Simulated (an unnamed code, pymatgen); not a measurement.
**What cell gives these lines?**

Radiation: neutrons of λ = 2.41 Å (absorption by B left out). One phase. Its formula is Sc3B4Os. Its calculated density is 5.75 g/cm³.

The pattern is calculated, not measured: kinematic powder neutron diffraction, constant wavelength, bound coherent scattering lengths of natural elements, Lorentz factor 1/(sin² θ cos θ), nuclear scattering alone (pymatgen; isotropic B of 1.21 Å² (Os), 1.81 Å² (Sc) and 1.78 Å² (B)). Listed are lines of intensity 0.1 or more between 10° and 90°.

```
2θ (°)      I
22.430    3.7
41.519    1.0
45.036   13.4
49.869    5.4
53.314    1.7
55.327  100.0
59.500   18.8
64.412    0.8
66.168   19.2
70.006   48.6
71.390   15.4
72.853   30.3
75.150   12.3
78.175   19.4
83.974   25.9
85.951   35.9
```

Q: What are the crystal system, the lattice parameters and the possible space groups?

The lines index on orthorhombic axes, where 1/d² = h²/a² + k²/b² + l²/c². Least squares over the listed lines gives 1/a² = 0.080008, 1/b² = 0.042394 and 1/c² = 0.006513 Å⁻².

| 2θ (°) | 1/d² obs | hkl | 1/d² calc |
| --- | --- | --- | --- |
| 22.430 | 0.02605 | 002 | 0.02605 |
| 41.519 | 0.08652 | 101 | 0.08652 |
| 45.036 | 0.10101 | 013 | 0.10101 |
| 49.869 | 0.12240 | 110 | 0.12240 |
| 53.314 | 0.13862 | 103 | 0.13862 |
| 55.327 | 0.14845 | 112 | 0.14845 |
| 59.500 | 0.16958 | 020 | 0.16958 |
| 64.412 | 0.19562 | 022 | 0.19563 |
| 66.168 | 0.20521 | 015 | 0.20521 |
| 70.006 | 0.22661 | 114 | 0.22661 |
| 71.390 | 0.23446 | 006 | 0.23446 |
| 72.853 | 0.24282 | 105 | 0.24283 |
| 75.150 | 0.25609 | 121 | 0.25610 |
| 78.175 | 0.27378 | 024 | 0.27378 |
| 83.974 | 0.30820 | 123 | 0.30820 |
| 85.951 | 0.32003 | 200 | 0.32003 |

Cell: a = 3.5354 Å, b = 4.8568 Å, c = 12.3914 Å; volume 212.8 Å³. The axes may be named in another order, which changes the symbols below.

All indices obey h+k+l=2n, so the lattice is body-centred (I). The space group sets no further condition on zones or rows. Absences alone leave I222, I2_12_12_1, I2mm, Im2m, Imm2 and Immm; intensities must choose among them.

Z = ρV/(1.6605 M) = 5.75 × 212.8/(1.6605 × 368.34) = 2.00, so Z = 2.

Structure used (Sc3B4Os, Immm (no. 71)):

```csv
site,atom,x,y,z
2b,Os,1/2,0,0
4i,Sc,0,0,0.8133
2d,Sc,0,1/2,0
8l,B,0,0.1670,0.6227
```

A made-up structure: cell and coordinates come from a PBE relaxation of a made-up starting structure.

Run times and hardware (Sc3B4Os), all on 4 threads of Arm Neoverse N1, shared host:

| program | run | level | atoms | k-mesh | cutoff | wall time |
| --- | --- | --- | --- | --- | --- | --- |
| pymatgen | neutron powder pattern | – | – | – | – | 2.2 s |
| unnamed code | cell relaxation | PBE | 8 | 10×10×10 | 420 eV | 2.6 min |

[Logs are printed without paths, hosts, clocks, repeated set-up lines and the standing remarks that a program may print on its own settings, such as how far it seeks lower states.]

[A formula made up here can match a known compound.]
